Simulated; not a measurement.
Records of electronic-structure calculations.

**Stack of 1T-IrSe2 under 1T-MnSTe, shifted by two thirds of the diagonal in a perpendicular field**

The cell holds 6 atoms: 2 Se, 1 Ir, 1 Te, 1 Mn and 1 S. Cell: a = 3.677 Å, b = 3.677 Å, c = 26.378 Å, α = 90.0°, β = 90.0°, γ = 120.0°. Regions: layer 1: 1T-IrSe2, 3 atoms (2 Se and 1 Ir); layer 2: 1T-MnSTe, 3 atoms (1 Te, 1 Mn and 1 S). Vacuum lies along c.

```
method                                     : plane-wave DFT, PBE-D3(BJ), built-in PAW (and 1 further level or step)
program                                    : unnamed code
settings of one run                        : cutoff 420 eV, 18×18×1 k-mesh, smearing width 0.05 eV, collinear spin, 2 layers, PAW set soft 2, starting moments 0.02 0.06 0.01 -0.12 3.06 -0.01 μB
cost                                       : 8 runs, 19 min in all on 4 threads of Arm Neoverse V1, shared host (the runs of this entry)
notes                                      : The run is spin-polarised, with a total moment of 3.32 μB a cell (absolute 3.82). The program’s warnings: dispersion switch in reach and xc potential rough in thin density. There is no gap over 0.03 eV, with or without the field. For an open d or f shell that can be the fault of a semilocal functional without a Hubbard term. Spin-orbit coupling is left out, which matters for the bands of elements this heavy.
gap without field                          : none
work function, upper face                  : 5.59 eV
step between the vacuum levels             : 0.0509 eV
equivalent conductor thickness, atoms held : 10.5 Å
```

The induced dipole equals that of a perfect conductor 10.50 Å thick, while the outer atoms lie 8.38 Å apart. The two faces differ: the vacuum level above lies 0.05 eV higher than the one below.

[Logs are printed without paths, hosts, clocks, repeated set-up lines and the standing remarks that a program may print on its own settings, such as how far it seeks lower states.]

[Hosts, paths, dates, database ids (printed as entryN), source tags and the programs' standing remarks are cut or masked in the printed files.]

[Maps of the electrostatic potential energy from the program leave out the sawtooth potential of an applied field or a dipole correction, so their vacuum need not be flat; planar profiles and work functions include it.]
